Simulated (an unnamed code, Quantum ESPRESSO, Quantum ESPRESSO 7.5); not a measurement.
# Nb2COS MXene, 1 layer in a field-effect set-up

How rigid are the bands of Nb2COS MXene, 1 layer under field-effect doping?

Program: Quantum ESPRESSO 7.5. Level of theory: plane-wave DFT, PBE, GBRV ultrasoft pseudopotentials (geometry by the unnamed code with PAW datasets; geometry under PBE). Results are calculated unless marked as measured.

### Step 1. The structure

The cell holds 5 atoms: 1 S, 2 Nb, 1 C and 1 O. Cell: a = 3.151 Å, b = 3.151 Å, c = 27.359 Å, α = 90.0°, β = 90.0°, γ = 120.0°. It derives from Nb2COS. Vacuum lies along c.

### Step 2. Relaxation with the unnamed code

A relaxation in the unnamed code fixes the structure of this slab for the runs on it.

The input, input.yaml:

```yaml
crystal:
  lattice:
    - [3.150576, 0.0, 0.0]
    - [-1.575288, 2.7284788526, 0.0]
    - [0.0, 0.0, 27.3586952587]
  atoms:
    - { symbol: S, position: [0.3333333333, 0.6666666667, 0.4020659573] }
    - { symbol: Nb, position: [0.6666666667, 0.3333333333, 0.4661297787] }
    - { symbol: C, position: [0.0, 0.0, 0.5115681061] }
    - { symbol: Nb, position: [0.3333333333, 0.6666666667, 0.5570064335] }
    - { symbol: O, position: [0.6666666667, 0.3333333333, 0.5979340427] }
kpoints:
  mp_grid: { grid: [12, 12, 1] }
hamiltonian:
  xc: pbe
scf:
  occupations: { method: fermi_dirac, width: 0.05 }
  convergence: { dr2_threshold: 1.0e-08 }
efield:
  axis: 3
  dipole_correction: true
  ramp_position: 0.97
  ramp_width: 0.04
relax:
  f_tol: 0.01
  cell: { fix: [c, alpha, beta] }
output:
  write_potential: true
  write_density: true
  volumetric_format: npy
```

On the command line:

```bash
$ dft run input.yaml --threads 4 --pin off --max-ram 8192MiB --backend cpu --events-out ev --progress --plain --runs-dir out
```

Numbers of over 12 decimals in the logs are rounded to 6 here.

The log of the run:

```text
Warning: relax.cell: scf.convergence.dr2_threshold = 1e-8 eV is looser than the 5e-10 eV advised for a relaxation that steers and ends on the stress (1e-10 eV for each atom of the cell: 5). What an SCF threshold leaves in a stress goes as its square root, and in the free energy as the threshold itself, and one threshold admits the most on a small cell: [figures from the program's tests cut] Set scf.convergence.dr2_threshold to 5e-10 eV or tighter. The threshold is an SCF's pass mark: one that does not reach it within its budget of iterations ends unconverged, or closes short of it on a stop that the run arms, and scf.convergence.dr2_threshold's page says what that costs each kind of run
Engine: dft, aarch64-unknown-linux-gnu
Pseudopotentials: kind: paw
Pseudopotential: S, paw, valence charge 6, recommended cutoff 420 eV (normal), S.paw
Pseudopotential: Nb, paw, valence charge 13, recommended cutoff 420 eV (normal), Nb.paw
Pseudopotential: C, paw, valence charge 4, recommended cutoff 420 eV (normal), C.paw
Pseudopotential: O, paw, valence charge 6, recommended cutoff 420 eV (normal), O.paw
Functional definition: PBE
  parameter kappa = 0.804
  parameter beta = 0.066725
  exchange = pbe_x(kappa = kappa, mu = beta*pi^2/3)
  correlation = pbe_c(beta = beta)
Crystal: 5 atoms, lattice volume = 235.183 Å³
Basis set: ecut = 420 eV, 4543 PW (Γ), exchange–correlation on 48×48×384 points (8 copies of the dense FFT grid, shifted against one another)
Bands: 26, of which v1, the nominal top of the filled ones, is band 21 counted from 1 (20 counted from 0)
Symmetry: 6 space group operations
Space group: P3m1 (ITA 156), of the structure as read, at distance tolerance 6.2e-5 Å
k-points: 19 of 144 (time reversal used)
Non-local potential: S, projectors of the file, l = 0: 2, l = 1: 2, l = 2: 2
Non-local potential: Nb, projectors of the file, l = 0: 3, l = 1: 2, l = 2: 2, l = 3: 1
Non-local potential: C, projectors of the file, l = 0: 2, l = 1: 2, l = 2: 1
Non-local potential: O, projectors of the file, l = 0: 2, l = 1: 2, l = 2: 1
PAW form: soft (Blöchl's): semilocal exchange-correlation on the pseudo side does not see the compensation charge
PAW one-centre angular grid: S, 110 points (default); XC on 64 Gauss nodes
PAW one-centre angular grid: Nb, 590 points (default); XC on 64 Gauss nodes
PAW one-centre angular grid: C, 110 points (default); XC on 64 Gauss nodes
PAW one-centre angular grid: O, 110 points (default); XC on 64 Gauss nodes
Initial density: superposition of atomic densities (neutral atoms: chi_scale 0, normalization atom), corrected by the library's trained network
Initial wavefunctions: pseudopotential atomic-orbital guess
Functional: x = pbe(κ = 0.804, μ = 0.219515), c = pbe(β = 0.066725)
SCF iter   1: F=—  HF=-10828.731246 eV  |F-HF|=—  |Δ(HF+E_count)|=         —  Δρ=3.44e-3  dr2=9.51e-2  ethr=1.77e-3  p=-0.007 e·Å  D=-5.08e-3 V/Å  ΔV_dip=0.14 eV  dr2_dipole=2.08e-2  V_vac-E_F(+/−)=5.80/5.66 eV  ⟨swp⟩=9.2  Hψ=2979  notcnv=0
efield: sawtooth ramp at fractional position 0.9700 (set: `efield.ramp_position`, or a place that a band, a saddle search or an elastic batch's reference lends), width 0.0400; the density the first Hamiltonian is built on has a dipole p = -0.007 e·Å; the dipole correction subtracts the counter field D = -5.08e-3 V/Å, which shifts the + side's vacuum level by +0.14 eV against the − side's; the planar-averaged density in the ramp window peaks in size at 2.7e-6 e/Å³
preconditioner: auto → LDOS  [metal: Δε(μ)=0.053 eV  Ē_g=8.167 eV  σ=0.050 eV  W_gap=0.25  n_scr=16 (ndim 8)  ℏωp=12.3 eV  f_vac=0.689  D(μ)=2.01/eV (n_scr^D=10)  β→1.0]
SCF iter   2: F=—  HF=-10828.726572 eV  |F-HF|=—  |Δ(HF+E_count)|=   4.67e-3  Δρ=1.13e-3  dr2=3.59e-3  ethr=2.27e-4  p=-0.025 e·Å  D=-1.90e-2 V/Å  ΔV_dip=0.52 eV  dr2_dipole=2.19e-4  V_vac-E_F(+/−)=6.00/5.48 eV  ⟨swp⟩=2.2  Hψ=790  notcnv=0  defer=1
SCF iter   3: F=—  HF=-10828.726464 eV  |F-HF|=—  |Δ(HF+E_count)|=   1.08e-4  Δρ=4.20e-4  dr2=6.85e-4  ethr=8.54e-6  p=-0.027 e·Å  D=-2.04e-2 V/Å  ΔV_dip=0.56 eV  dr2_dipole=2.02e-5  V_vac-E_F(+/−)=6.04/5.48 eV  ⟨swp⟩=2.5  Hψ=1000  notcnv=0  defer=1
SCF iter   4: F=—  HF=-10828.726379 eV  |F-HF|=—  |Δ(HF+E_count)|=   8.50e-5  Δρ=1.16e-4  dr2=4.88e-5  ethr=1.63e-6  p=-0.026 e·Å  D=-2.02e-2 V/Å  ΔV_dip=0.55 eV  dr2_dipole=2.22e-6  V_vac-E_F(+/−)=6.03/5.48 eV  ⟨swp⟩=2.6  Hψ=963  notcnv=0  defer=1
SCF iter   5: F=—  HF=-10828.726388 eV  |F-HF|=—  |Δ(HF+E_count)|=   9.10e-6  Δρ=2.25e-5  dr2=1.99e-6  ethr=1.16e-7  p=-0.026 e·Å  D=-2.03e-2 V/Å  ΔV_dip=0.56 eV  dr2_dipole=1.82e-7  V_vac-E_F(+/−)=6.03/5.48 eV  ⟨swp⟩=2.8  Hψ=878  notcnv=0  defer=1
SCF iter   6: F=—  HF=-10828.726398 eV  |F-HF|=—  |Δ(HF+E_count)|=   9.58e-6  Δρ=7.24e-6  dr2=1.62e-7  ethr=4.74e-9  p=-0.026 e·Å  D=-2.03e-2 V/Å  ΔV_dip=0.56 eV  dr2_dipole=1.33e-8  V_vac-E_F(+/−)=6.03/5.48 eV  ⟨swp⟩=2.5  Hψ=932  notcnv=0  defer=1
SCF iter   7: F=—  HF=-10828.726398 eV  |F-HF|=—  |Δ(HF+E_count)|=   2.16e-7  Δρ=2.10e-6  dr2=1.45e-8  ethr=3.86e-10  p=-0.026 e·Å  D=-2.03e-2 V/Å  ΔV_dip=0.56 eV  dr2_dipole=1.01e-9  V_vac-E_F(+/−)=6.03/5.48 eV  ⟨swp⟩=3.1  Hψ=960  notcnv=0  defer=1
SCF iter   8: F=-10828.726398 eV  HF=-10828.726398 eV  |F-HF|=1.03e-8  |Δ(HF+E_count)|=   3.10e-8  Δρ=5.23e-7  dr2=4.40e-10  ethr=2.38e-11  p=-0.026 e·Å  D=-2.03e-2 V/Å  ΔV_dip=0.56 eV  dr2_dipole=2.30e-12  V_vac-E_F(+/−)=6.03/5.48 eV  ⟨swp⟩=9.9  Hψ=3644  notcnv=0
SCF 1 converged in 8 iterations: F = -10828.726398 eV  dr2 = 4.40e-10
  greatest PAW one-centre occupation: 0.998 electrons in one spin orbital (limit 2), on the Nb atom at site 3 (counted from 0), in its partial waves of l = 0
relax step   1: F+E_penalty+E_count = -10828.72639803 eV  Δ(F+E_penalty+E_count) = +0.000e0 eV  max|allowed force component| = 8.550e-1 eV/Å  Δτ_max = 0.0000 Å  P = +0.023 GPa  Ω = 235.183 Å³  fix = [c, alpha, beta]  reactions: c -1.820 GPa  (8 SCF iters, accepted)
Crystal: 5 atoms, lattice volume = 249.564 Å³
Basis set: ecut = 420 eV, 4987 PW (Γ), exchange–correlation on 48×48×384 points (8 copies of the dense FFT grid, shifted against one another)
Initial density: handed on by an earlier stage of this run
Initial wavefunctions: those handed on with the density
iter 1 solved again at ethr=5.14e-4 eV; its pass at ethr=3.10e-3 eV (dr2=2.16e-1 eV) is discarded
[...]
SCF 3 converged in 8 iterations: F = -10828.801087 eV  dr2 = 4.06e-9
relax step   3: F+E_penalty+E_count = -10828.80108671 eV  Δ(F+E_penalty+E_count) = -7.469e-2 eV  max|allowed force component| = 3.636e-1 eV/Å  Δτ_max = 0.0880 Å  P = -0.819 GPa  Ω = 244.695 Å³  energy of the carried Pulay correction = -4.448e-3 eV  fix = [c, alpha, beta]  reactions: c -0.817 GPa  (8 SCF iters, accepted)
[...]
relax step   4: F+E_penalty+E_count = -10828.81319826 eV  Δ(F+E_penalty+E_count) = -1.211e-2 eV  max|allowed force component| = 9.266e-2 eV/Å  Δτ_max = 0.0172 Å  P = +0.182 GPa  Ω = 242.160 Å³  energy of the carried Pulay correction = -3.280e-3 eV  fix = [c, alpha, beta]  reactions: c +0.255 GPa  (7 SCF iters, accepted)
[...]
relax step   5: F+E_penalty+E_count = -10828.81380877 eV  Δ(F+E_penalty+E_count) = -6.105e-4 eV  max|allowed force component| = 1.554e-2 eV/Å  Δτ_max = 0.0078 Å  P = -0.009 GPa  Ω = 242.310 Å³  energy of the carried Pulay correction = -3.349e-3 eV  fix = [c, alpha, beta]  reactions: c -0.020 GPa  (7 SCF iters, accepted)
[...]
relax step   6: F+E_penalty+E_count = -10828.81382010 eV  Δ(F+E_penalty+E_count) = -1.133e-5 eV  max|allowed force component| = 9.042e-3 eV/Å  Δτ_max = 0.0003 Å  P = -0.005 GPa  Ω = 242.300 Å³  energy of the carried Pulay correction = -3.345e-3 eV  fix = [c, alpha, beta]  reactions: c -0.016 GPa  (4 SCF iters, accepted)
Initial wavefunctions: pseudopotential atomic-orbital guess (no wavefunctions were taken with the density)
iter 1 solved again at ethr=2.88e-7 eV; its pass at ethr=3.10e-3 eV (dr2=1.21e-4 eV) is discarded
SCF iter   1: F=—  HF=-10828.817382 eV  |F-HF|=—  |Δ(HF+E_count)|=         —  Δρ=1.06e-4  dr2=3.95e-6  ethr=2.88e-7  p=-0.005 e·Å  D=-3.38e-3 V/Å  ΔV_dip=0.09 eV  dr2_dipole=1.63e-8  V_vac-E_F(+/−)=5.58/5.49 eV  ⟨swp⟩=4.1  Hψ=4457  notcnv=0
efield: sawtooth ramp at fractional position 0.9700 (set: `efield.ramp_position`, or a place that a band, a saddle search or an elastic batch's reference lends), width 0.0400; the density the first Hamiltonian is built on has a dipole p = -0.005 e·Å; the dipole correction subtracts the counter field D = -3.38e-3 V/Å, which shifts the + side's vacuum level by +0.09 eV against the − side's; the planar-averaged density in the ramp window peaks in size at 1.2e-6 e/Å³
preconditioner: auto → LDOS  [metal: Δε(μ)=0.035 eV  Ē_g=8.153 eV  σ=0.050 eV  W_gap=0.17  n_scr=16 (ndim 8)  ℏωp=12.2 eV  f_vac=0.697  D(μ)=2.33/eV (n_scr^D=10)  β→1.0]
SCF iter   2: F=—  HF=-10828.817795 eV  |F-HF|=—  |Δ(HF+E_count)|=   4.14e-4  Δρ=3.83e-5  dr2=2.42e-6  ethr=9.41e-9  p=-0.004 e·Å  D=-3.36e-3 V/Å  ΔV_dip=0.09 eV  dr2_dipole=2.12e-9  V_vac-E_F(+/−)=5.58/5.49 eV  ⟨swp⟩=3.0  Hψ=1089  notcnv=0
SCF iter   3: F=—  HF=-10828.817792 eV  |F-HF|=—  |Δ(HF+E_count)|=   3.54e-6  Δρ=5.16e-6  dr2=9.72e-8  ethr=5.77e-9  p=-0.005 e·Å  D=-3.40e-3 V/Å  ΔV_dip=0.09 eV  dr2_dipole=1.46e-8  V_vac-E_F(+/−)=5.58/5.49 eV  ⟨swp⟩=2.0  Hψ=741  notcnv=0
SCF iter   4: F=—  HF=-10828.817795 eV  |F-HF|=—  |Δ(HF+E_count)|=   3.02e-6  Δρ=2.10e-6  dr2=1.02e-8  ethr=2.32e-10  p=-0.005 e·Å  D=-3.38e-3 V/Å  ΔV_dip=0.09 eV  dr2_dipole=2.79e-10  V_vac-E_F(+/−)=5.58/5.49 eV  ⟨swp⟩=2.8  Hψ=968  notcnv=0
SCF iter   5: F=-10828.817795 eV  HF=-10828.817795 eV  |F-HF|=3.47e-8  |Δ(HF+E_count)|=   9.03e-8  Δρ=5.82e-7  dr2=1.30e-9  ethr=2.38e-11  p=-0.005 e·Å  D=-3.38e-3 V/Å  ΔV_dip=0.09 eV  dr2_dipole=2.01e-10  V_vac-E_F(+/−)=5.58/5.49 eV  ⟨swp⟩=11.9  Hψ=3996  notcnv=0
SCF 7 converged in 5 iterations: F = -10828.817795 eV  dr2 = 1.30e-9
relax step   7: F+E_penalty+E_count = -10828.81779501 eV  Δ(F+E_penalty+E_count) = -3.975e-3 eV  max|allowed force component| = 8.800e-3 eV/Å  Δτ_max = 0.0000 Å  P = +0.018 GPa  Ω = 242.300 Å³  fix = [c, alpha, beta]  reactions: c -0.002 GPa  stress off target by 2.80e-2 GPa on what of the cell is left free  SCF on the basis re-selected at this cell (its energy is not comparable with the rows above)  (5 SCF iters)
basis re-selected at this cell: Δ(F+E_penalty+E_count) = -3.975e-3 eV, ΔP = +0.023 GPa vs the last step (what re-selecting the basis moved, of the pressure what is left beyond the Pulay correction that the steps carried, after the strain that the cell walked since its last selection, with what the two solves' SCF thresholds leave and, on support functions, any second-order correction that the steps lacked; it is no m [...]
WARN: The output density's exchange-correlation potential varies sharply where the density is thin. Do not read a vacuum level from v_tot or v_xc, or from such a field of the output density. On a cell that repeats whose density bears no net charge and no dipole along the vacuum's axis use v_es (v_loc + v_h of the components); under efield.dipole_correction with no amplitude use v_es + v_field, which holds any externa [...]
SCF converged after 5 iterations
Free energy (F): -10828.817795 eV
Harris-Foulkes:  -10828.817795 eV  (|F-HF|=3.47e-8)
Internal energy: -10828.800219 eV  (E = F + TS)
E sigma→0 (E₀):  -10828.809007 eV
Entropy (-TS):   -0.017576 eV (-3.515 meV/atom)
Fermi energy:    -0.156407 eV
Dipole field:    D = -0.003364 V/Å  (p = -0.004505 e·Å, saw-weighted, corrected)
Work function:   Φ+ = 5.5800 eV   Φ− = 5.4879 eV
Levels:          The Fermi level and band energies are counted from a zero that moves with the ramp; work functions are not
--- Per-component energies (eV) ---
  E_band       = -777.609687
  E_kinetic    = 1159.083994
  E_local      = -51682.671342  (includes V_loc(G=0)·N_el)
  E_nonlocal   = 337.305202
  E_hartree    = 25168.316267
  E_xc         = -571.671237
  E_vxc        = -669.212780  (∫ρ·V_xc dr)
  E_paw        = -7001.710122  (= ΣΔE_a)
  E_vpaw       = -258.820727  (= ΣTr[D̂ρ^β])
  E_aug_tail   = 0.002450  (compensation charges beyond the density's cutoff)
  E_efield     = 0.000008  (sawtooth field / dipole correction)
  E_vefield    = 0.070548  (∫n·V_field dr)
  E_ewald      = 21762.544561
  E_smearing   = -0.017576  (= −TS)
  E_closure    = 0.000000  (closes the sum)
  Σ components = -10828.817795   (vs F -10828.817795, Δ=0.00e0)
--- Forces (eV/Å), atoms counted from 1 ---
  atom   1  S     -0.00000000     0.00000000     0.00155402
  atom   2  Nb     0.00000000    -0.00000000    -0.00551998
  atom   3  C      0.00000000     0.00000000     0.00880058
  atom   4  Nb     0.00000000    -0.00000000    -0.00607933
  atom   5  O      0.00000000    -0.00000000     0.00124518
  max |Σ_I F_I| component: 4.73e-7 eV/Å
--- Stress (GPa, compression-positive) ---
        0.028040       0.000000      -0.000000
        0.000000       0.028040      -0.000000
        0.000000      -0.000000      -0.001933
  P = ⅓ Tr σ = 0.0180 GPa (0.180 kbar)
--- Band table (eV; the first three rows and the last of 19) ---
  k-point 0: bands = [... 17 lower, -2.3890, -0.9179, -0.9179, -0.6123, -0.6123, -0.2836, 1.0966, 1.0966, ... 1 higher]
  k-point 1: bands = [... 17 lower, -2.3218, -1.6091, -1.3716, -0.7035, -0.1482, 0.1607, 1.1246, 1.2112, ... 1 higher]
  k-point 2: bands = [... 17 lower, -3.0757, -1.9760, -1.7220, -1.1266, 0.2100, 0.6703, 1.1776, 1.6626, ... 1 higher]
  k-point 18: bands = [... 17 lower, -4.1430, -3.6507, -3.4682, 0.3476, 0.5358, 1.2014, 1.8839, 2.3484, ... 1 higher]
--- Relaxed structure (6 steps of the walk, 5 accepted, 1 SCFs on fresh bases) ---
  F+E_penalty+E_count = -10828.81779501 eV   max|allowed force component| = 8.800e-3 eV/Å   (the final SCF, on the basis selected at the relaxed cell)
  cell:  # Å, volume = 242.3005 Å³
    - [3.197894, 0, 0]
    - [-1.598947, 2.769458, 0]
    - [0, 0, 27.3586952587]
  atoms:
    - { symbol: S, position: [0.333333, 0.666667, 0.405591] }
    - { symbol: Nb, position: [0.666667, 0.333333, 0.466423] }
    - { symbol: C, position: [0, 0, 0.511495] }
    - { symbol: Nb, position: [0.333333, 0.666667, 0.556588] }
    - { symbol: O, position: [0.666667, 0.333333, 0.594607] }
```

It took 18 s on 4 threads of Arm Neoverse V2, shared host; peak memory 0.58 GiB; 65 s of CPU time.

Relaxation path:

| step | energy less that of the first step (eV) | largest force component (eV/Å) | pressure (GPa) | volume (Å³) |
| --- | --- | --- | --- | --- |
| 1 | 0.0000 | 0.8550 | 0.02 | 235.18 |
| 2 | 0.0084 | 0.6471 | 0.32 | 249.56 |
| 3 | -0.0747 | 0.3636 | -0.82 | 244.70 |
| 4 | -0.0868 | 0.0927 | 0.18 | 242.16 |
| 5 | -0.0874 | 0.0155 | -0.01 | 242.31 |
| 6 | -0.0874 | 0.0090 | -0.01 | 242.30 |
| 7* | -0.0914 | 0.0088 | 0.02 | 242.30 |

Relaxation steps marked * repeat the geometry before them on a plane-wave basis chosen anew for their cell, so energy and pressure can jump there. Relaxation step 2 was tried and not accepted.

Forces are held to the 6 operations that the run works with; a distortion that breaks them can't arise in this run.

| cell as run | before | after | change |
| --- | --- | --- | --- |
| a (Å) | 3.151 | 3.198 | +1.5 % |
| b (Å) | 3.151 | 3.198 | +1.5 % |

The atoms that moved most (Å, along periodic axes as changes of fractional coordinates times the final cell, across vacuum about the mean position):

| atom | dx | dy | dz | length |
| --- | --- | --- | --- | --- |
| S1 | 0.000 | 0.000 | 0.096 | 0.096 |
| O5 | 0.000 | 0.000 | -0.091 | 0.091 |
| Nb4 | 0.000 | 0.000 | -0.011 | 0.011 |
| Nb2 | 0.000 | 0.000 | 0.008 | 0.008 |

Final coordinates:

```xyz
5
Lattice="3.1979 0.0000 0.0000 -1.5989 2.7695 0.0000 0.0000 0.0000 27.3587" Properties=species:S:1:pos:R:3
S     0.0000    1.8463   11.0964
Nb    1.5989    0.9232   12.7607
C     0.0000    0.0000   13.9938
Nb    0.0000    1.8463   15.2275
O     1.5989    0.9232   16.2677
```

Read from the output:

```
free energy                     : -10828.8178 eV
energy at zero smearing         : -10828.8090 eV
smearing term TS                : 0.01758 eV
Fermi energy                    : -0.1564 eV
symmetry operations             : 6
work function of the upper face : 5.580 eV
work function of the lower face : 5.488 eV
dipole along the normal         : -0.004505 e·Å
```

(Part 1 of 7 ends here.)

[Logs are printed without paths, hosts, clocks, repeated set-up lines and the standing remarks that a program may print on its own settings, such as how far it seeks lower states.]

[Hosts, paths, dates, database ids (printed as entryN), source tags and the programs' standing remarks are cut or masked in the printed files.]

[Maps of the electrostatic potential energy from the unnamed code leave out the sawtooth potential of an applied field or a dipole correction, so their vacuum need not be flat; planar profiles and work functions include it.]
